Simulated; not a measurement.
# Simulated STM of Al(110)-(3x1)-Tl surface alloy

Wanted: filled- and empty-state images of Al(110)-(3x1)-Tl surface alloy.

Program: an electronic-structure code. Level of theory: plane-wave DFT, LDA, built-in PAW, in the first sound run; inputs show where later runs differ. Results are calculated unless marked as measured.

## (1) The structure

The cell holds 15 atoms: 14 Al and 1 Tl. Cell: a = 4.050 Å, b = 8.591 Å, c = 23.412 Å, α = 90.0°, β = 90.0°, γ = 90.0°. Vacuum lies along c.

Coordinates:

```cif
data_structure
_symmetry_space_group_name_H-M 'P 1'
_symmetry_Int_Tables_number 1
_cell_length_a 4.0500
_cell_length_b 8.5913
_cell_length_c 23.4116
_cell_angle_alpha 90.000
_cell_angle_beta 90.000
_cell_angle_gamma 90.000
_cell_volume 814.60
loop_
_atom_site_label
_atom_site_type_symbol
_atom_site_fract_x
_atom_site_fract_y
_atom_site_fract_z
_atom_site_occupancy
Al1 Al 0.00000 0.00000 0.36307 1
Al2 Al 0.00000 0.33333 0.36307 1
Al3 Al 0.00000 0.66667 0.36307 1
Al4 Al 0.50000 0.16667 0.42423 1
Al5 Al 0.50000 0.50000 0.42423 1
Al6 Al 0.50000 0.83333 0.42423 1
Al7 Al 0.00000 0.00000 0.48539 1
Al8 Al 0.00000 0.33333 0.48539 1
Al9 Al 0.00000 0.66667 0.48539 1
Al10 Al 0.50000 0.16667 0.54655 1
Al11 Al 0.50000 0.50000 0.54655 1
Al12 Al 0.50000 0.83333 0.54655 1
Al13 Al 0.00000 0.00000 0.60772 1
Al14 Al 0.00000 0.33333 0.60772 1
Tl15 Tl 0.00000 0.66667 0.63693 1
```

## (2) Relaxing the slab

The structure is relaxed first, because levels and dipoles at a surface follow the positions of the outer atoms.

The input, input.yaml:

```yaml
crystal:
  lattice:
    - [4.05, 0.0, 0.0]
    - [0.0, 8.5913473914, 0.0]
    - [0.0, 0.0, 23.4115649276]
  atoms:
    - { symbol: Al, position: [0.0, 0.0, 0.3630684248] }
    - { symbol: Al, position: [0.0, 0.33333333, 0.3630684248] }
    - { symbol: Al, position: [0.0, 0.66666667, 0.3630684248] }
    - { symbol: Al, position: [0.5, 0.16666667, 0.42423013] }
    - { symbol: Al, position: [0.5, 0.5, 0.42423013] }
    - { symbol: Al, position: [0.5, 0.83333333, 0.42423013] }
    - { symbol: Al, position: [0.0, 0.0, 0.4853918351] }
    - { symbol: Al, position: [0.0, 0.33333333, 0.4853918351] }
    - { symbol: Al, position: [0.0, 0.66666667, 0.4853918351] }
    - { symbol: Al, position: [0.5, 0.16666667, 0.5465535403] }
    - { symbol: Al, position: [0.5, 0.5, 0.5465535403] }
    - { symbol: Al, position: [0.5, 0.83333333, 0.5465535403] }
    - { symbol: Al, position: [0.0, 0.0, 0.6077152455] }
    - { symbol: Al, position: [0.0, 0.33333333, 0.6077152455] }
    - { symbol: Tl, position: [0.0, 0.66666667, 0.6369315752] }
kpoints:
  mp_grid: { grid: [7, 4, 1] }
hamiltonian:
  xc: lda
scf:
  occupations: { method: fermi_dirac, width: 0.1 }
  convergence: { dr2_threshold: 1.0e-08 }
efield:
  axis: 3
  dipole_correction: true
  ramp_position: 0.97
  ramp_width: 0.06
relax:
  f_tol: 0.015
  max_steps: 90
  constraints: [{ sites: [0, 1, 2, 3, 4, 5] }]
output:
  write_potential: true
  write_density: true
  volumetric_format: npy
```

Command:

```console
dft run input.yaml --threads 2 --pin off --max-ram 3072MiB --backend cpu --events-out ev --progress --plain --runs-dir out
```

Numbers of over 12 decimals in the logs are rounded to 6 here.

The program printed:

```text
Engine: dft, aarch64-unknown-linux-gnu
Pseudopotentials: kind: paw
Pseudopotential: Al, paw, valence charge 3, recommended cutoff 420 eV (normal), Al.paw
Pseudopotential: Tl, paw, valence charge 13, recommended cutoff 420 eV (normal), Tl.paw
Functional definition: SPW92
  exchange = slater_x
  correlation = pw_c
Crystal: 15 atoms, lattice volume = 814.604 Å³
Basis set: ecut = 420 eV, 15939 PW (Γ)
Bands: 43, of which v1, the nominal top of the filled ones, is band 28 counted from 1 (27 counted from 0)
Symmetry: 4 space group operations
Space group: Pmm2 (ITA 25), of the structure as read, at distance tolerance 9.3e-5 Å
k-points: 12 of 28
Non-local potential: Al, projectors of the file, l = 0: 2, l = 1: 2, l = 2: 1
Non-local potential: Tl, projectors of the file, l = 0: 2, l = 1: 2, l = 2: 2, l = 3: 1
PAW form: soft (Blöchl's): semilocal exchange-correlation on the pseudo side does not see the compensation charge
PAW frozen core: Al, regenerated for the run's functional, and the local potential with it (the file was generated under x = pbe(κ = 0.804, μ = 0.219515), c = pbe(β = 0.066725))
PAW frozen core: Tl, regenerated for the run's functional, and the local potential with it (the file was generated under x = pbe(κ = 0.804, μ = 0.219515), c = pbe(β = 0.066725))
PAW one-centre angular grid: Al, 110 points (default); XC on 64 Gauss nodes
PAW one-centre angular grid: Tl, 590 points (default); XC on 64 Gauss nodes
Initial density: superposition of atomic densities (neutral atoms: chi_scale 0, normalization atom), corrected by the library's trained network
Initial wavefunctions: pseudopotential atomic-orbital guess
Functional: x = slater, c = lda
SCF iter   1: F=—  HF=-18322.003368 eV  |F-HF|=—  |Δ(HF+E_count)|=         —  Δρ=2.24e-3  dr2=8.34e-2  ethr=1.77e-3  p=0.021 e·Å  D=4.62e-3 V/Å  ΔV_dip=-0.11 eV  dr2_dipole=1.03e-2  V_vac-E_F(+/−)=4.03/4.14 eV  ⟨swp⟩=11.0  Hψ=3067  notcnv=0
efield: sawtooth ramp at fractional position 0.9700 (set: `efield.ramp_position`, or a place that a band, a saddle search or an elastic batch's reference lends), width 0.0600; the density the first Hamiltonian is built on has a dipole p = 0.021 e·Å; the dipole correction subtracts the counter field D = 4.62e-3 V/Å, which shifts the + side's vacuum level by -0.11 eV against the − side's; the planar-averaged density in the ramp window peaks in size at 9.4e-6 e/Å³
preconditioner: auto → LDOS  [metal: Δε(μ)=0.046 eV  Ē_g=7.339 eV  σ=0.100 eV  W_gap=0.12  n_scr=70 (ndim 8)  ℏωp=9.6 eV  f_vac=0.549  D(μ)=6.76/eV (n_scr^D=22)  β→1.0]
SCF iter   2: F=—  HF=-18321.993436 eV  |F-HF|=—  |Δ(HF+E_count)|=   9.93e-3  Δρ=7.70e-4  dr2=8.80e-3  ethr=1.52e-4  p=0.029 e·Å  D=6.34e-3 V/Å  ΔV_dip=-0.15 eV  dr2_dipole=1.15e-3  V_vac-E_F(+/−)=4.01/4.16 eV  ⟨swp⟩=2.4  Hψ=1067  notcnv=0  defer=1
SCF iter   3: F=—  HF=-18321.992655 eV  |F-HF|=—  |Δ(HF+E_count)|=   7.81e-4  Δρ=4.11e-4  dr2=1.90e-3  ethr=1.60e-5  p=0.026 e·Å  D=5.68e-3 V/Å  ΔV_dip=-0.13 eV  dr2_dipole=5.45e-5  V_vac-E_F(+/−)=4.03/4.16 eV  ⟨swp⟩=2.0  Hψ=823  notcnv=0  defer=1
SCF iter   4: F=—  HF=-18321.992185 eV  |F-HF|=—  |Δ(HF+E_count)|=   4.70e-4  Δρ=6.90e-5  dr2=8.01e-5  ethr=3.45e-6  p=0.026 e·Å  D=5.72e-3 V/Å  ΔV_dip=-0.13 eV  dr2_dipole=1.25e-6  V_vac-E_F(+/−)=4.02/4.16 eV  ⟨swp⟩=2.9  Hψ=840  notcnv=0  defer=1
SCF iter   5: F=—  HF=-18321.992184 eV  |F-HF|=—  |Δ(HF+E_count)|=   1.85e-6  Δρ=2.70e-5  dr2=8.99e-6  ethr=1.46e-7  p=0.025 e·Å  D=5.63e-3 V/Å  ΔV_dip=-0.13 eV  dr2_dipole=1.33e-7  V_vac-E_F(+/−)=4.02/4.16 eV  ⟨swp⟩=2.1  Hψ=858  notcnv=0  defer=1
SCF iter   6: F=—  HF=-18321.992210 eV  |F-HF|=—  |Δ(HF+E_count)|=   2.65e-5  Δρ=6.14e-6  dr2=5.08e-7  ethr=1.63e-8  p=0.025 e·Å  D=5.65e-3 V/Å  ΔV_dip=-0.13 eV  dr2_dipole=2.81e-8  V_vac-E_F(+/−)=4.02/4.16 eV  ⟨swp⟩=2.2  Hψ=863  notcnv=0  defer=1
SCF iter   7: F=—  HF=-18321.992210 eV  |F-HF|=—  |Δ(HF+E_count)|=   6.61e-8  Δρ=1.99e-6  dr2=5.63e-8  ethr=9.24e-10  p=0.025 e·Å  D=5.64e-3 V/Å  ΔV_dip=-0.13 eV  dr2_dipole=4.46e-9  V_vac-E_F(+/−)=4.02/4.16 eV  ⟨swp⟩=2.1  Hψ=834  notcnv=0  defer=1
SCF iter   8: F=-18321.992210 eV  HF=-18321.992210 eV  |F-HF|=1.13e-8  |Δ(HF+E_count)|=   8.18e-8  Δρ=5.12e-7  dr2=2.93e-9  ethr=1.82e-11  p=0.025 e·Å  D=5.64e-3 V/Å  ΔV_dip=-0.13 eV  dr2_dipole=2.52e-10  V_vac-E_F(+/−)=4.02/4.16 eV  ⟨swp⟩=10.1  Hψ=3685  notcnv=0
SCF 1 converged in 8 iterations: F = -18321.992210 eV  dr2 = 2.93e-9
  greatest PAW one-centre occupation: 0.963 electrons in one spin orbital (limit 2), on the Tl atom at site 14 (counted from 0), in its partial waves of l = 2
relax step   1: F+E_penalty+E_count = -18321.99221026 eV  Δ(F+E_penalty+E_count) = +0.000e0 eV  max|allowed force component| = 5.066e-1 eV/Å  Δτ_max = 0.0000 Å  (8 SCF iters, accepted)
Initial density: handed on by an earlier stage of this run
Initial wavefunctions: those handed on with the density
iter 1 solved again at ethr=3.09e-4 eV; its pass at ethr=3.10e-3 eV (dr2=1.70e-1 eV) is discarded
SCF iter   1: F=—  HF=-18322.195551 eV  |F-HF|=—  |Δ(HF+E_count)|=         —  Δρ=2.07e-3  dr2=1.92e-1  ethr=3.09e-4  p=0.025 e·Å  D=5.64e-3 V/Å  ΔV_dip=-0.13 eV  dr2_dipole=1.93e-3  V_vac-E_F(+/−)=4.09/4.22 eV  ⟨swp⟩=1.3  Hψ=2310  notcnv=0  defer=3
efield: sawtooth ramp at fractional position 0.9700 (set: `efield.ramp_position`, or a place that a band, a saddle search or an elastic batch's reference lends), width 0.0600; the density the first Hamiltonian is built on has a dipole p = 0.025 e·Å; the dipole correction subtracts the counter field D = 5.64e-3 V/Å, which shifts the + side's vacuum level by -0.13 eV against the − side's; the planar-averaged density in the ramp window peaks in size at 1.3e-7 e/Å³
eigensolver tolerance schedule calibrated: the retry pair's looser diagonalisation under-reported the residual by θ = 0.11 (0.11/decade); ethr = c·dr2/N_el runs at the constant in force after the calibration composes with the one it found (an armed cap, an earlier calibration), c = 7.8e-2
preconditioner: auto → LDOS  [metal: Δε(μ)=0.110 eV  Ē_g=7.425 eV  σ=0.100 eV  W_gap=0.26  n_scr=70 (ndim 8)  ℏωp=9.6 eV  f_vac=0.554  D(μ)=6.55/eV (n_scr^D=22)  β→1.0]
SCF iter   2: F=—  HF=-18322.170324 eV  |F-HF|=—  |Δ(HF+E_count)|=   2.52e-2  Δρ=9.27e-4  dr2=2.46e-2  ethr=2.71e-4  p=0.032 e·Å  D=7.06e-3 V/Å  ΔV_dip=-0.17 eV  dr2_dipole=1.21e-5  V_vac-E_F(+/−)=3.99/4.16 eV  ⟨swp⟩=2.6  Hψ=885  notcnv=0  defer=3
[...]
SCF iter   7: F=-18322.209032 eV  HF=-18322.209032 eV  |F-HF|=1.07e-8  |Δ(HF+E_count)|=   1.33e-7  Δρ=8.97e-7  dr2=9.20e-9  ethr=1.82e-11  p=0.015 e·Å  D=3.41e-3 V/Å  ΔV_dip=-0.08 eV  dr2_dipole=1.92e-11  V_vac-E_F(+/−)=4.13/4.21 eV  ⟨swp⟩=10.7  Hψ=3804  notcnv=0
SCF 3 converged in 7 iterations: F = -18322.209032 eV  dr2 = 9.20e-9
relax step   3: F+E_penalty+E_count = -18322.20903181 eV  Δ(F+E_penalty+E_count) = -4.270e-2 eV  max|allowed force component| = 6.344e-2 eV/Å  Δτ_max = 0.1936 Å  (7 SCF iters, accepted)
[...]
relax step   4: F+E_penalty+E_count = -18322.21276419 eV  Δ(F+E_penalty+E_count) = -3.732e-3 eV  max|allowed force component| = 2.162e-2 eV/Å  Δτ_max = 0.0433 Å  (7 SCF iters, accepted)
SCF iter   1: F=—  HF=-18322.213142 eV  |F-HF|=—  |Δ(HF+E_count)|=         —  Δρ=1.22e-4  dr2=8.84e-4  ethr=1.20e-5  p=0.014 e·Å  D=3.04e-3 V/Å  ΔV_dip=-0.07 eV  dr2_dipole=1.19e-4  V_vac-E_F(+/−)=4.13/4.20 eV  ⟨swp⟩=2.0  Hψ=1153  notcnv=0  defer=6
efield: sawtooth ramp at fractional position 0.9700 (set: `efield.ramp_position`, or a place that a band, a saddle search or an elastic batch's reference lends), width 0.0600; the density the first Hamiltonian is built on has a dipole p = 0.014 e·Å; the dipole correction subtracts the counter field D = 3.04e-3 V/Å, which shifts the + side's vacuum level by -0.07 eV against the − side's; the planar-averaged density in the ramp window peaks in size at 8.2e-8 e/Å³
preconditioner: auto → LDOS  [metal: Δε(μ)=0.027 eV  Ē_g=7.477 eV  σ=0.100 eV  W_gap=0.07  n_scr=70 (ndim 8)  ℏωp=9.6 eV  f_vac=0.560  D(μ)=6.43/eV (n_scr^D=22)  β→1.0]
SCF iter   2: F=—  HF=-18322.213034 eV  |F-HF|=—  |Δ(HF+E_count)|=   1.09e-4  Δρ=4.50e-5  dr2=6.97e-5  ethr=1.61e-6  p=0.014 e·Å  D=3.13e-3 V/Å  ΔV_dip=-0.07 eV  dr2_dipole=5.84e-6  V_vac-E_F(+/−)=4.12/4.20 eV  ⟨swp⟩=2.0  Hψ=716  notcnv=0  defer=6
SCF iter   3: F=—  HF=-18322.213037 eV  |F-HF|=—  |Δ(HF+E_count)|=   3.42e-6  Δρ=1.17e-5  dr2=5.94e-6  ethr=1.27e-7  p=0.014 e·Å  D=3.03e-3 V/Å  ΔV_dip=-0.07 eV  dr2_dipole=3.02e-7  V_vac-E_F(+/−)=4.13/4.20 eV  ⟨swp⟩=2.1  Hψ=793  notcnv=0  defer=6
SCF iter   4: F=—  HF=-18322.213054 eV  |F-HF|=—  |Δ(HF+E_count)|=   1.73e-5  Δρ=3.12e-6  dr2=2.21e-7  ethr=1.08e-8  p=0.014 e·Å  D=3.03e-3 V/Å  ΔV_dip=-0.07 eV  dr2_dipole=1.19e-9  V_vac-E_F(+/−)=4.13/4.20 eV  ⟨swp⟩=2.2  Hψ=830  notcnv=0  defer=6
SCF iter   5: F=—  HF=-18322.213054 eV  |F-HF|=—  |Δ(HF+E_count)|=   3.32e-8  Δρ=1.08e-6  dr2=1.49e-8  ethr=4.02e-10  p=0.014 e·Å  D=3.02e-3 V/Å  ΔV_dip=-0.07 eV  dr2_dipole=6.60e-10  V_vac-E_F(+/−)=4.13/4.20 eV  ⟨swp⟩=2.0  Hψ=862  notcnv=0  defer=6
SCF iter   6: F=-18322.213054 eV  HF=-18322.213054 eV  |F-HF|=6.22e-10  |Δ(HF+E_count)|=   1.24e-8  Δρ=2.08e-7  dr2=4.53e-10  ethr=1.82e-11  p=0.014 e·Å  D=3.02e-3 V/Å  ΔV_dip=-0.07 eV  dr2_dipole=3.08e-11  V_vac-E_F(+/−)=4.13/4.20 eV  ⟨swp⟩=9.2  Hψ=3401  notcnv=0
SCF 5 converged in 6 iterations: F = -18322.213054 eV  dr2 = 4.53e-10
relax step   5: F+E_penalty+E_count = -18322.21305425 eV  Δ(F+E_penalty+E_count) = -2.901e-4 eV  max|allowed force component| = 4.085e-3 eV/Å  Δτ_max = 0.0083 Å  (6 SCF iters, accepted)
NSCF: frozen V_eff on 12 k-points
the band table was solved once a step of the walk had ended and its energy, with any forces and stress, was formed, with the checks that follow a solve (3094 applications of the Hamiltonian). They found nothing against the state; the energy, forces and stress were not computed again (output.eigenvalues in the input reference)
WARN: The output density's exchange-correlation potential varies sharply where the density is thin. Do not read a vacuum level from v_tot or v_xc, or from such a field of the output density. On a cell that repeats whose density bears no net charge and no dipole along the vacuum's axis use v_es (v_loc + v_h of the components); under efield.dipole_correction with no amplitude use v_es + v_field, which holds any externa [...]
SCF converged after 6 iterations
Free energy (F): -18322.213054 eV
Harris-Foulkes:  -18322.213054 eV  (|F-HF|=6.22e-10)
Internal energy: -18322.000881 eV  (E = F + TS)
E sigma→0 (E₀):  -18322.106968 eV
Entropy (-TS):   -0.212173 eV (-14.145 meV/atom)
Fermi energy:    -0.239840 eV
Dipole field:    D = 0.003017 V/Å  (p = 0.013580 e·Å, saw-weighted, corrected)
Work function:   Φ+ = 4.1282 eV   Φ− = 4.1988 eV
Levels:          The Fermi level and band energies are counted from a zero that moves with the ramp; work functions are not
--- Per-component energies (eV) ---
  E_band       = -313.316060
  E_kinetic    = 640.034044
  E_local      = -14981.222193  (includes V_loc(G=0)·N_el)
  E_nonlocal   = 478.061360
  E_hartree    = 7210.632538
  E_xc         = -770.181426
  E_vxc        = -540.834530  (∫ρ·V_xc dr)
  E_paw        = -16073.381784  (= ΣΔE_a)
  E_vpaw       = -330.588563  (= ΣTr[D̂ρ^β])
  E_aug_tail   = -0.000022  (compensation charges beyond the density's cutoff)
  E_efield     = 0.000020  (sawtooth field / dipole correction)
  E_vefield    = -0.032010  (∫n·V_field dr)
  E_ewald      = 5173.418110
  E_core_change = 0.638471  (= ΣΔE_core)
  E_smearing   = -0.212173  (= −TS)
  E_closure    = -0.000000  (closes the sum)
  Σ components = -18322.213054   (vs F -18322.213054, Δ=0.00e0)
--- Forces (eV/Å), atoms counted from 1 ---
  atom   1  Al     0.00000000    -0.02542478     0.26550134
  atom   2  Al     0.00000000     0.02542478     0.26550134
  atom   3  Al     0.00000000     0.00000000     0.36800750
  atom   4  Al    -0.00000000     0.00000000    -0.39702314
  atom   5  Al    -0.00000000     0.05725764    -0.25075681
  atom   6  Al    -0.00000000    -0.05725764    -0.25075681
  atom   7  Al     0.00000000     0.00106682     0.00125225
  atom   8  Al    -0.00000000    -0.00106682     0.00125225
  atom   9  Al     0.00000000     0.00000000     0.00035517
  atom  10  Al     0.00000000     0.00000000     0.00290663
  atom  11  Al     0.00000000    -0.00363448    -0.00250625
  atom  12  Al    -0.00000000     0.00363448    -0.00250625
  atom  13  Al     0.00000000     0.00408470    -0.00081043
  atom  14  Al    -0.00000000    -0.00408470    -0.00081043
  atom  15  Tl     0.00000000     0.00000000     0.00047782
  max |Σ_I F_I| component: 8.42e-5 eV/Å
--- Band table (eV; the first three rows and the last of 12) ---
  k-point 0: bands = [... 24 lower, -0.8503, -0.8059, -0.6948, 0.3944, 0.5247, 0.5972, 0.8255, 0.8766, ... 11 higher]
  k-point 1: bands = [... 24 lower, -0.5707, -0.4802, -0.1825, 0.0962, 0.2433, 0.2782, 0.6997, 0.8552, ... 11 higher]
  k-point 2: bands = [... 24 lower, -0.6330, -0.4908, -0.2360, 0.2714, 0.9044, 1.2142, 1.2357, 1.2913, ... 11 higher]
  k-point 11: bands = [... 24 lower, -1.8754, -1.7494, -1.1506, -0.9916, -0.3348, 0.3940, 0.6422, 0.8179, ... 11 higher]
--- Relaxed structure (5 steps of the walk, 5 accepted, 0 SCFs on fresh bases) ---
  F+E_penalty+E_count = -18322.21305425 eV   max|allowed force component| = 4.085e-3 eV/Å
  atoms:
    - { symbol: Al, position: [0.0, 1.6666666713405221e-9, 0.363068] }
    - { symbol: Al, position: [0.0, 0.333333, 0.363068] }
    - { symbol: Al, position: [0.0, 0.666667, 0.363068] }
    - { symbol: Al, position: [0.5, 0.166667, 0.424230] }
    - { symbol: Al, position: [0.5, 0.500000, 0.424230] }
    - { symbol: Al, position: [0.5, 0.833333, 0.424230] }
    - { symbol: Al, position: [-4.744985729856132e-18, -0.00161126, 0.480463] }
    - { symbol: Al, position: [-4.7449857298561335e-18, 0.334945, 0.480463] }
    - { symbol: Al, position: [-1.5151490208500006e-18, 0.666667, 0.483818] }
    - { symbol: Al, position: [0.5, 0.166667, 0.539898] }
    - { symbol: Al, position: [0.5, 0.498103, 0.541914] }
    - { symbol: Al, position: [0.5, 0.835231, 0.541914] }
    - { symbol: Al, position: [-1.1636263765483024e-17, 0.00881117, 0.595628] }
    - { symbol: Al, position: [-1.1636263765483023e-17, 0.324522, 0.595628] }
    - { symbol: Tl, position: [-1.415492480522023e-17, 0.666667, 0.622228] }
```

Run time: 2.8 min. Hardware: 2 threads of Arm Neoverse N1, shared host; peak memory 0.95 GiB.

Relaxation path:

| step | energy less that of the first step (eV) | largest force component (eV/Å) |
| --- | --- | --- |
| 1 | 0.0000 | 0.5066 |
| 2 | -0.1741 | 0.1897 |
| 3 | -0.2168 | 0.0634 |
| 4 | -0.2206 | 0.0216 |
| 5 | -0.2208 | 0.0041 |

Forces are held to the 4 operations that the run works with; a distortion that breaks them can't arise in this run.

The atoms that moved most (Å):

| atom | dx | dy | dz | length |
| --- | --- | --- | --- | --- |
| Tl15 | 0.000 | 0.000 | -0.344 | 0.344 |
| Al13 | 0.000 | 0.076 | -0.283 | 0.293 |
| Al14 | 0.000 | -0.076 | -0.283 | 0.293 |
| Al10 | 0.000 | 0.000 | -0.156 | 0.156 |
| Al8 | 0.000 | 0.014 | -0.115 | 0.116 |
| Al7 | 0.000 | -0.014 | -0.115 | 0.116 |
| Al12 | 0.000 | 0.016 | -0.109 | 0.110 |
| Al11 | 0.000 | -0.016 | -0.109 | 0.110 |

Final coordinates:

```cif
data_structure
_symmetry_space_group_name_H-M 'P 1'
_symmetry_Int_Tables_number 1
_cell_length_a 4.0500
_cell_length_b 8.5913
_cell_length_c 23.4116
_cell_angle_alpha 90.000
_cell_angle_beta 90.000
_cell_angle_gamma 90.000
_cell_volume 814.60
loop_
_atom_site_label
_atom_site_type_symbol
_atom_site_fract_x
_atom_site_fract_y
_atom_site_fract_z
_atom_site_occupancy
Al1 Al 0.00000 0.00000 0.36307 1
Al2 Al 0.00000 0.33333 0.36307 1
Al3 Al 0.00000 0.66667 0.36307 1
Al4 Al 0.50000 0.16667 0.42423 1
Al5 Al 0.50000 0.50000 0.42423 1
Al6 Al 0.50000 0.83333 0.42423 1
Al7 Al 0.00000 0.99839 0.48046 1
Al8 Al 0.00000 0.33494 0.48046 1
Al9 Al 0.00000 0.66667 0.48382 1
Al10 Al 0.50000 0.16667 0.53990 1
Al11 Al 0.50000 0.49810 0.54191 1
Al12 Al 0.50000 0.83523 0.54191 1
Al13 Al 0.00000 0.00881 0.59563 1
Al14 Al 0.00000 0.32452 0.59563 1
Tl15 Tl 0.00000 0.66667 0.62223 1
```

This step gave:

| Item | Value |
| --- | --- |
| energy at zero smearing | -18322.1070 eV |
| work function, upper face | 4.128 eV |
| work function, lower face | 4.199 eV |
| dipole along the normal | 0.01358 e·Å |
| step between the vacuum levels | -0.07062 eV |

The relaxation took 5 steps and lowered the energy by 0.22 eV; the largest force on the free atoms ends at 0.0041 eV/Å.

The work function of the upper face is 4.13 eV.

(Continued in part 2 of 3.)

[Logs are printed without paths, hosts, clocks, repeated set-up lines and the standing remarks that a program may print on its own settings, such as how far it seeks lower states.]

[Hosts, paths, dates, database ids (printed as entryN), source tags and the programs' standing remarks are cut or masked in the printed files.]
